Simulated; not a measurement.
## hBN bilayer (AA') in a perpendicular field

Aim: how the hBN bilayer (AA') screens a field along its normal, and what the field does to its bands. A positive field points along +c.

Program: an electronic-structure code. Level of theory: plane-wave DFT, PBE-D3(BJ), built-in PAW. Results are calculated unless marked as measured.

## (1) Set-up

The cell holds 4 atoms: 2 N and 2 B. Its edges and angles: a = 2.512 Å, b = 2.512 Å, c = 37.400 Å, α = 90.0°, β = 90.0°, γ = 120.0°. Regions: layer 1: hBN, 2 atoms (1 N and 1 B); layer 2: hBN, 2 atoms (1 N and 1 B). Vacuum lies along c.

## (2) Relaxing the slab

The starting cell is a guess, so the in-plane lattice and the atoms are relaxed first, with the slab cut off from its images along the normal.

input.yaml

```yaml
crystal:
  lattice:
    - [2.512, 0.0, 0.0]
    - [-1.256, 2.1754558143, 0.0]
    - [0.0, 0.0, 37.3999999994]
  atoms:
    - { symbol: "N", position: [0.6666666667, 0.3333333333, 0.4572192513] }
    - { symbol: B, position: [0.3333333333, 0.6666666667, 0.4572192513] }
    - { symbol: "N", position: [0.3333333333, 0.6666666667, 0.5427807487] }
    - { symbol: B, position: [0.6666666667, 0.3333333333, 0.5427807487] }
  periodic: [true, true, false]
kpoints:
  mp_grid: { grid: [18, 18, 1] }
hamiltonian:
  xc: pbe
  dispersion: d3bj
scf:
  occupations: { method: fermi_dirac, width: 0.05 }
  convergence: { dr2_threshold: 1.0e-09 }
relax:
  f_tol: 0.004
  max_steps: 90
  cell: {}
output:
  write_potential: true
  write_density: true
  volumetric_format: npy
```

Command:

```bash
dft run input.yaml --threads 2 --pin off --max-ram 4096MiB --backend cpu --events-out ev --progress --plain --runs-dir out
```

Numbers of over 12 decimals in the logs are rounded to 6 here.

The program printed:

```text
Warning: relax.cell: scf.convergence.dr2_threshold = 1e-9 eV is looser than the 2.29568411292e-10 eV advised for a relaxation that steers and ends on the stress (1e-10 eV for each atom of the cell: 4, times the square of relax.cell.stress_2d_tol = 0.05 N/m over 13.2 Å (the atoms' height at the walk's start and 5 Å past either face), 3.788e-2 GPa, over a crystal's default 0.05). What an SCF threshold leaves in a stress goes as its square root, and in the free energy as the threshold itself, and one threshold admits the most on a small cell: [figures from the program's tests cut] Set scf.convergence.dr2_threshold to 2.29568411292e-10 eV or tighter. [rest of the remark cut]
Engine: dft, aarch64-unknown-linux-gnu
Pseudopotentials: kind: paw
Pseudopotential: N, paw, valence charge 5, recommended cutoff 420 eV (normal), N.paw
Pseudopotential: B, paw, valence charge 3, recommended cutoff 420 eV (normal), B.paw
Functional definition: PBE
  parameter kappa = 0.804
  parameter beta = 0.066725
  exchange = pbe_x(kappa = kappa, mu = beta*pi^2/3)
  correlation = pbe_c(beta = beta)
Crystal: 4 atoms, lattice volume = 204.381 Å³
Basis set: ecut = 420 eV, 3983 PW (Γ), exchange–correlation on 36×36×500 points (8 copies of the dense FFT grid, shifted against one another)
Bands: 12, of which v1, the nominal top of the filled ones, is band 8 counted from 1 (7 counted from 0)
Symmetry: 12 space group operations
Space group: P-3m1 (ITA 164), of the structure as read, at distance tolerance 5.9e-5 Å
k-points: 37 of 324
Non-local potential: N, projectors of the file, l = 0: 2, l = 1: 2, l = 2: 1
Non-local potential: B, projectors of the file, l = 0: 2, l = 1: 2, l = 2: 1
PAW form: soft (Blöchl's): semilocal exchange-correlation on the pseudo side does not see the compensation charge
PAW one-centre angular grid: N, 110 points (default); XC on 64 Gauss nodes
PAW one-centre angular grid: B, 110 points (default); XC on 64 Gauss nodes
Initial density: superposition of atomic densities (neutral atoms: chi_scale 0, normalization atom), corrected by the library's trained network
Initial wavefunctions: pseudopotential atomic-orbital guess
Functional: x = pbe(κ = 0.804, μ = 0.219515), c = pbe(β = 0.066725)
SCF iter   1: F=—  HF=-1085.249381 eV  |F-HF|=—  |Δ(HF+E_count)|=         —  Δρ=1.03e-3  dr2=1.32e-3  ethr=1.77e-3  ⟨swp⟩=9.9  Hψ=4130  notcnv=0
preconditioner: auto → Resta (q_TF=auto, 1.784 Å⁻¹)  ε∞=1.5  [insulator: Δε(μ)=4.428 eV  Ē_g=14.641 eV  σ=0.050 eV  W_gap=1.00  n_scr=20 (ndim 8)  ℏωp=10.4 eV  f_vac=0.804  D(μ)=0.00/eV (n_scr^D=0)  ε∞_Penn≈1.5  vacuum switching on, ρ_ref=1.6e-2 e/Å³]
SCF iter   2: F=—  HF=-1085.251057 eV  |F-HF|=—  |Δ(HF+E_count)|=   1.68e-3  Δρ=5.14e-4  dr2=2.00e-4  ethr=8.22e-6  ⟨swp⟩=3.4  Hψ=1481  notcnv=0
SCF iter   3: F=—  HF=-1085.251435 eV  |F-HF|=—  |Δ(HF+E_count)|=   3.78e-4  Δρ=2.18e-4  dr2=3.35e-5  ethr=1.25e-6  ⟨swp⟩=2.9  Hψ=869  notcnv=0
SCF iter   4: F=—  HF=-1085.251551 eV  |F-HF|=—  |Δ(HF+E_count)|=   1.16e-4  Δρ=2.27e-5  dr2=7.77e-7  ethr=2.10e-7  ⟨swp⟩=3.0  Hψ=995  notcnv=0
SCF iter   5: F=—  HF=-1085.251520 eV  |F-HF|=—  |Δ(HF+E_count)|=   3.12e-5  Δρ=8.73e-6  dr2=1.11e-7  ethr=4.86e-9  ⟨swp⟩=2.7  Hψ=881  notcnv=0
SCF iter   6: F=—  HF=-1085.251520 eV  |F-HF|=—  |Δ(HF+E_count)|=   1.32e-7  Δρ=2.41e-6  dr2=1.18e-8  ethr=6.94e-10  ⟨swp⟩=2.7  Hψ=821  notcnv=0
SCF iter   7: F=-1085.251520 eV  HF=-1085.251520 eV  |F-HF|=1.39e-9  |Δ(HF+E_count)|=   3.98e-8  Δρ=7.05e-7  dr2=7.69e-10  ethr=6.25e-12  ⟨swp⟩=8.6  Hψ=3502  notcnv=0
SCF 1 converged in 7 iterations: F = -1085.251520 eV  dr2 = 7.69e-10
  greatest PAW one-centre occupation: 0.796 electrons in one spin orbital (limit 2), on the N atom at site 2 (counted from 0), in its partial waves of l = 0
relax step   1: F+E_penalty+E_count = -1085.25151981 eV  Δ(F+E_penalty+E_count) = +0.000e0 eV  max|allowed force component| = 6.010e-2 eV/Å  Δτ_max = 0.0000 Å  P = -1.218 N/m  Ω = 204.381 Å³  fix = [c, alpha, beta]  reactions: c -0.000 N/m  (7 SCF iters, accepted)
Crystal: 4 atoms, lattice volume = 203.963 Å³
Initial density: handed on by an earlier stage of this run
Initial wavefunctions: those handed on with the density
SCF iter   1: F=—  HF=-1085.586925 eV  |F-HF|=—  |Δ(HF+E_count)|=         —  Δρ=2.32e-2  dr2=1.23e0  ethr=3.10e-3  ⟨swp⟩=8.6  Hψ=3517  notcnv=0
preconditioner: auto → Resta (q_TF=auto, 1.785 Å⁻¹)  ε∞=1.5  [insulator: Δε(μ)=4.635 eV  Ē_g=14.797 eV  σ=0.050 eV  W_gap=1.00  n_scr=20 (ndim 8)  ℏωp=10.4 eV  f_vac=0.789  D(μ)=0.00/eV (n_scr^D=0)  ε∞_Penn≈1.5  vacuum switching on, ρ_ref=1.6e-2 e/Å³]
SCF iter   2: F=—  HF=-1085.261230 eV  |F-HF|=—  |Δ(HF+E_count)|=   3.26e-1  Δρ=7.95e-3  dr2=1.01e-1  ethr=3.10e-3  ⟨swp⟩=4.3  Hψ=1386  notcnv=0
SCF iter   3: F=—  HF=-1085.249198 eV  |F-HF|=—  |Δ(HF+E_count)|=   1.20e-2  Δρ=4.19e-3  dr2=1.87e-2  ethr=6.33e-4  ⟨swp⟩=4.6  Hψ=1084  notcnv=0
SCF iter   4: F=—  HF=-1085.251202 eV  |F-HF|=—  |Δ(HF+E_count)|=   2.00e-3  Δρ=4.65e-4  dr2=3.47e-4  ethr=1.17e-4  ⟨swp⟩=3.6  Hψ=1064  notcnv=0
SCF iter   5: F=—  HF=-1085.251254 eV  |F-HF|=—  |Δ(HF+E_count)|=   5.22e-5  Δρ=1.43e-4  dr2=1.23e-4  ethr=2.17e-6  ⟨swp⟩=3.2  Hψ=1009  notcnv=0
SCF iter   6: F=—  HF=-1085.251219 eV  |F-HF|=—  |Δ(HF+E_count)|=   3.52e-5  Δρ=5.49e-5  dr2=1.28e-5  ethr=7.66e-7  ⟨swp⟩=2.8  Hψ=674  notcnv=0
SCF iter   7: F=—  HF=-1085.251147 eV  |F-HF|=—  |Δ(HF+E_count)|=   7.15e-5  Δρ=1.04e-5  dr2=4.54e-7  ethr=7.99e-8  ⟨swp⟩=2.8  Hψ=922  notcnv=0
SCF iter   8: F=—  HF=-1085.251108 eV  |F-HF|=—  |Δ(HF+E_count)|=   3.94e-5  Δρ=1.68e-6  dr2=4.70e-9  ethr=2.84e-9  ⟨swp⟩=2.7  Hψ=806  notcnv=0
SCF iter   9: F=-1085.251108 eV  HF=-1085.251108 eV  |F-HF|=5.80e-10  |Δ(HF+E_count)|=   7.03e-9  Δρ=7.02e-7  dr2=7.57e-10  ethr=6.25e-12  ⟨swp⟩=10.9  Hψ=3228  notcnv=0
SCF 2 converged in 9 iterations: F = -1085.251108 eV  dr2 = 7.57e-10
relax step   2: F+E_penalty+E_count = -1085.25110805 eV  Δ(F+E_penalty+E_count) = +4.118e-4 eV  max|allowed force component| = 5.312e-2 eV/Å  Δτ_max = 0.1939 Å  P = -0.419 N/m  Ω = 203.963 Å³  energy of the carried Pulay correction = +2.604e-4 eV  fix = [c, alpha, beta]  (9 SCF iters, rejected (line search))
Crystal: 4 atoms, lattice volume = 201.370 Å³
Basis set: ecut = 420 eV, 3839 PW (Γ), exchange–correlation on 36×36×500 points (8 copies of the dense FFT grid, shifted against one another)
SCF iter   1: F=—  HF=-1085.520004 eV  |F-HF|=—  |Δ(HF+E_count)|=         —  Δρ=2.14e-2  dr2=1.01e0  ethr=3.10e-3  ⟨swp⟩=9.1  Hψ=3637  notcnv=0
preconditioner: auto → Resta (q_TF=auto, 1.789 Å⁻¹)  ε∞=1.5  [insulator: Δε(μ)=4.496 eV  Ē_g=15.164 eV  σ=0.050 eV  W_gap=1.00  n_scr=20 (ndim 8)  ℏωp=10.5 eV  f_vac=0.814  D(μ)=0.00/eV (n_scr^D=0)  ε∞_Penn≈1.5  vacuum switching on, ρ_ref=1.7e-2 e/Å³]
SCF iter   2: F=—  HF=-1085.256671 eV  |F-HF|=—  |Δ(HF+E_count)|=   2.63e-1  Δρ=7.42e-3  dr2=8.76e-2  ethr=3.10e-3  ⟨swp⟩=4.0  Hψ=1360  notcnv=0
SCF iter   3: F=—  HF=-1085.246499 eV  |F-HF|=—  |Δ(HF+E_count)|=   1.02e-2  Δρ=3.90e-3  dr2=1.55e-2  ethr=5.48e-4  ⟨swp⟩=4.1  Hψ=1102  notcnv=0
SCF iter   4: F=—  HF=-1085.247300 eV  |F-HF|=—  |Δ(HF+E_count)|=   8.02e-4  Δρ=3.96e-4  dr2=1.56e-4  ethr=9.70e-5  ⟨swp⟩=3.5  Hψ=1033  notcnv=0
SCF iter   5: F=—  HF=-1085.247359 eV  |F-HF|=—  |Δ(HF+E_count)|=   5.87e-5  Δρ=1.92e-4  dr2=6.82e-5  ethr=9.75e-7  ⟨swp⟩=3.2  Hψ=967  notcnv=0
SCF iter   6: F=—  HF=-1085.247297 eV  |F-HF|=—  |Δ(HF+E_count)|=   6.23e-5  Δρ=3.45e-5  dr2=2.31e-6  ethr=4.26e-7  ⟨swp⟩=2.2  Hψ=764  notcnv=0
SCF iter   7: F=—  HF=-1085.247295 eV  |F-HF|=—  |Δ(HF+E_count)|=   2.02e-6  Δρ=8.97e-6  dr2=9.06e-8  ethr=1.45e-8  ⟨swp⟩=3.2  Hψ=971  notcnv=0
SCF iter   8: F=—  HF=-1085.247263 eV  |F-HF|=—  |Δ(HF+E_count)|=   3.19e-5  Δρ=1.39e-6  dr2=2.78e-9  ethr=5.66e-10  ⟨swp⟩=2.8  Hψ=838  notcnv=0
SCF iter   9: F=-1085.247263 eV  HF=-1085.247263 eV  |F-HF|=2.86e-11  |Δ(HF+E_count)|=   2.54e-9  Δρ=2.01e-7  dr2=7.49e-11  ethr=6.25e-12  ⟨swp⟩=10.5  Hψ=3090  notcnv=0
SCF 3 converged in 9 iterations: F = -1085.247263 eV  dr2 = 7.49e-11
  greatest PAW one-centre occupation: 0.799 electrons in one spin orbital (limit 2), on the N atom at site 2 (counted from 0), in its partial waves of l = 0
relax step   3: F+E_penalty+E_count = -1085.24726284 eV  Δ(F+E_penalty+E_count) = +4.257e-3 eV  max|allowed force component| = 1.087e-1 eV/Å  Δτ_max = 0.0227 Å  P = +4.239 N/m  Ω = 201.370 Å³  energy of the carried Pulay correction = +1.887e-3 eV  fix = [c, alpha, beta]  (9 SCF iters, rejected (line search))
[...]
relax step   4: F+E_penalty+E_count = -1085.25393361 eV  Δ(F+E_penalty+E_count) = -2.414e-3 eV  max|allowed force component| = 2.412e-2 eV/Å  Δτ_max = 0.0144 Å  P = -0.275 N/m  Ω = 203.845 Å³  energy of the carried Pulay correction = +3.339e-4 eV  fix = [c, alpha, beta]  reactions: c -0.000 N/m  (7 SCF iters, accepted)
[...]
relax step   5: F+E_penalty+E_count = -1085.25642821 eV  Δ(F+E_penalty+E_count) = -2.495e-3 eV  max|allowed force component| = 7.177e-3 eV/Å  Δτ_max = 0.0447 Å  P = -0.005 N/m  Ω = 203.700 Å³  energy of the carried Pulay correction = +4.247e-4 eV  fix = [c, alpha, beta]  reactions: c -0.000 N/m  (8 SCF iters, accepted)
[...]
relax step   6: F+E_penalty+E_count = -1085.25662465 eV  Δ(F+E_penalty+E_count) = -1.964e-4 eV  max|allowed force component| = 2.248e-3 eV/Å  Δτ_max = 0.0153 Å  P = -0.016 N/m  Ω = 203.709 Å³  energy of the carried Pulay correction = +4.190e-4 eV  fix = [c, alpha, beta]  reactions: c -0.000 N/m  (8 SCF iters, accepted)
Initial wavefunctions: pseudopotential atomic-orbital guess (no wavefunctions were taken with the density)
iter 1 solved again at ethr=1.59e-7 eV; its pass at ethr=3.10e-3 eV (dr2=2.54e-5 eV) is discarded
SCF iter   1: F=—  HF=-1085.256297 eV  |F-HF|=—  |Δ(HF+E_count)|=         —  Δρ=8.25e-6  dr2=1.80e-8  ethr=1.59e-7  ⟨swp⟩=5.6  Hψ=6341  notcnv=0
preconditioner: auto → Resta (q_TF=auto, 1.785 Å⁻¹)  ε∞=1.5  [insulator: Δε(μ)=4.507 eV  Ē_g=14.755 eV  σ=0.050 eV  W_gap=1.00  n_scr=20 (ndim 8)  ℏωp=10.4 eV  f_vac=0.801  D(μ)=0.00/eV (n_scr^D=0)  ε∞_Penn≈1.5  vacuum switching on, ρ_ref=1.6e-2 e/Å³]
SCF iter   2: F=—  HF=-1085.256231 eV  |F-HF|=—  |Δ(HF+E_count)|=   6.63e-5  Δρ=4.07e-6  dr2=4.35e-9  ethr=1.13e-10  ⟨swp⟩=3.8  Hψ=1081  notcnv=0
SCF iter   3: F=-1085.256231 eV  HF=-1085.256231 eV  |F-HF|=8.39e-11  |Δ(HF+E_count)|=   1.44e-8  Δρ=1.08e-6  dr2=8.47e-10  ethr=6.25e-12  ⟨swp⟩=13.6  Hψ=4159  notcnv=0
SCF 7 converged in 3 iterations: F = -1085.256231 eV  dr2 = 8.47e-10
relax step   7: F+E_penalty+E_count = -1085.25623102 eV  Δ(F+E_penalty+E_count) = +3.936e-4 eV  max|allowed force component| = 2.247e-3 eV/Å  Δτ_max = 0.0000 Å  P = -0.031 N/m  Ω = 203.709 Å³  fix = [c, alpha, beta]  reactions: c -0.000 N/m  stress off target by 3.08e-2 N/m on what of the cell is left free  SCF on the basis re-selected at this cell (its energy is not comparable with the rows above)  (3 SCF iters)
basis re-selected at this cell: Δ(F+E_penalty+E_count) = +3.936e-4 eV, ΔP = -0.014 N/m vs the last step (what re-selecting the basis moved, of the pressure what is left beyond the Pulay correction that the steps carried, after the strain that the cell walked since its last selection, with what the two solves' SCF thresholds leave and, on support functions, any second-order correction that the steps lacked; it is no m [...]
WARN: The output density's exchange-correlation potential varies sharply where the density is thin. Do not read a vacuum level from v_tot or v_xc, or from such a field of the output density. On a cell that repeats whose density bears no net charge and no dipole along the vacuum's axis use v_es (v_loc + v_h of the components); under efield.dipole_correction with no amplitude use v_es + v_field, which holds any externa [...]
SCF converged after 3 iterations
Free energy (F): -1085.256231 eV
Harris-Foulkes:  -1085.256231 eV  (|F-HF|=8.39e-11)
Internal energy: -1085.256231 eV  (E = F + TS)
E sigma→0 (E₀):  -1085.256231 eV
Fermi energy:    -3.595398 eV
--- Per-component energies (eV) ---
  E_band       = -207.422890
  E_kinetic    = 366.220312
  E_local      = -31989.980749  (includes V_loc(G=0)·N_el)
  E_nonlocal   = 115.539502
  E_hartree    = 15787.471568
  E_xc         = -184.220321
  E_vxc        = -228.522185  (∫ρ·V_xc dr)
  E_paw        = -413.581621  (= ΣΔE_a)
  E_vpaw       = -45.624368  (= ΣTr[D̂ρ^β])
  E_aug_tail   = 0.000202  (compensation charges beyond the density's cutoff)
  E_ewald      = 15233.716844
  E_disp       = -0.421968  (pairwise vdW)
  E_smearing   = -0.000000  (= −TS)
  E_closure    = 0.000000  (closes the sum)
  Σ components = -1085.256231   (vs F -1085.256231, Δ=0.00e0)
--- Forces (eV/Å), atoms counted from 1 ---
  atom   1  N     -0.00000000     0.00000000    -0.00224696
  atom   2  B     -0.00000000    -0.00000000    -0.00003936
  atom   3  N     -0.00000000    -0.00000000     0.00224696
  atom   4  B     -0.00000000     0.00000000     0.00003936
  max |Σ_I F_I| component: 1.67e-16 eV/Å
--- 2D stress c σ (N/m, compression-positive) ---
       -0.030777      -0.000000       0.000000
       -0.000000      -0.030777      -0.000000
        0.000000      -0.000000      -0.000000
  P = ½ c Tr σ = -0.0308 N/m
--- Band table (eV; the first three rows and the last of 37) ---
  k-point 0: bands = [... 4 lower, -7.1879, -7.1879, -7.1714, -7.1714, -1.0354 (-1.0354°), -0.5577 (-0.5579°), 0.1820, 0.2568]
  k-point 1: bands = [... 4 lower, -7.4421, -7.4268, -7.3064, -7.2886, -0.9311 (-0.9311°), -0.4617 (-0.4618°), 0.2811, 0.3548]
  k-point 2: bands = [... 4 lower, -8.1432, -8.1291, -7.6283, -7.6080, -0.6282 (-0.6283°), -0.1772 (-0.1774°), 0.5769, 0.6483]
  k-point 36: bands = [... 4 lower, -12.9989, -12.9989, -5.8670, -5.8670, -1.1406, -1.1406, 5.6028, 7.3996]
  ° read free of the cell's end (the report's vacuum.weakly_bound_levels)
--- Relaxed structure (6 steps of the walk, 4 accepted, 1 SCFs on fresh bases) ---
  F+E_penalty+E_count = -1085.25623102 eV   max|allowed force component| = 2.247e-3 eV/Å   (the final SCF, on the basis selected at the relaxed cell)
  cell:  # Å, volume = 203.7090 Å³
    - [2.507864, 0.0, 0]
    - [-1.253932, 2.171874, 0]
    - [0, 0, 37.3999999994]
  atoms:
    - { symbol: N, position: [0.666667, 0.333333, 0.455241] }
    - { symbol: B, position: [0.333333, 0.666667, 0.455281] }
    - { symbol: N, position: [0.333333, 0.666667, 0.544759] }
    - { symbol: B, position: [0.666667, 0.333333, 0.544719] }
```

The job ended after 35 s (2 threads of Arm Neoverse N1, shared host; peak memory 0.46 GiB; 69 s of CPU time).

Step by step:

| step | energy less that of the first step (eV) | largest force component (eV/Å) | volume (Å³) |
| --- | --- | --- | --- |
| 1 | 0.0000 | 0.0601 | 204.38 |
| 2 | 0.0004 | 0.0531 | 203.96 |
| 3 | 0.0043 | 0.1087 | 201.37 |
| 4 | -0.0024 | 0.0241 | 203.85 |
| 5 | -0.0049 | 0.0072 | 203.70 |
| 6 | -0.0051 | 0.0022 | 203.71 |
| 7* | -0.0047 | 0.0022 | 203.71 |

Relaxation steps marked * repeat the geometry before them on a plane-wave basis chosen anew for their cell, so energy and pressure can jump there. Relaxation steps 2, 3 were tried and not accepted.

The run keeps the 12 symmetry operations that it works with, so distortions that break them were not tested.

| cell as run | before | after | change |
| --- | --- | --- | --- |
| a (Å) | 2.512 | 2.508 | -0.2 % |
| b (Å) | 2.512 | 2.508 | -0.2 % |

The atoms that moved most (Å, along periodic axes as changes of fractional coordinates times the final cell, across vacuum about the mean position):

| atom | dx | dy | dz | length |
| --- | --- | --- | --- | --- |
| N3 | 0.000 | 0.000 | 0.074 | 0.074 |
| N1 | 0.000 | 0.000 | -0.074 | 0.074 |
| B2 | 0.000 | 0.000 | -0.072 | 0.072 |
| B4 | 0.000 | 0.000 | 0.072 | 0.072 |

Final coordinates:

```xyz
4
Lattice="2.5079 0.0000 0.0000 -1.2539 2.1719 0.0000 0.0000 0.0000 37.4000" Properties=species:S:1:pos:R:3
N     1.2539    0.7240   17.0260
B     0.0000    1.4479   17.0275
N     0.0000    1.4479   20.3740
B     1.2539    0.7240   20.3725
```

This step gave:

| Quantity | Value |
| --- | --- |
| gap on the k-mesh | 4.507 eV |

The lattice constant a goes from 2.512 to 2.508 Å.

[end of part 1 of 3]

[Logs are printed without paths, hosts, clocks, repeated set-up lines and the standing remarks that a program may print on its own settings, such as how far it seeks lower states.]

[Hosts, paths, dates, database ids (printed as entryN), source tags and the programs' standing remarks are cut or masked in the printed files.]

[Maps of the electrostatic potential energy from the program leave out the sawtooth potential of an applied field or a dipole correction, so their vacuum need not be flat; planar profiles and work functions include it.]
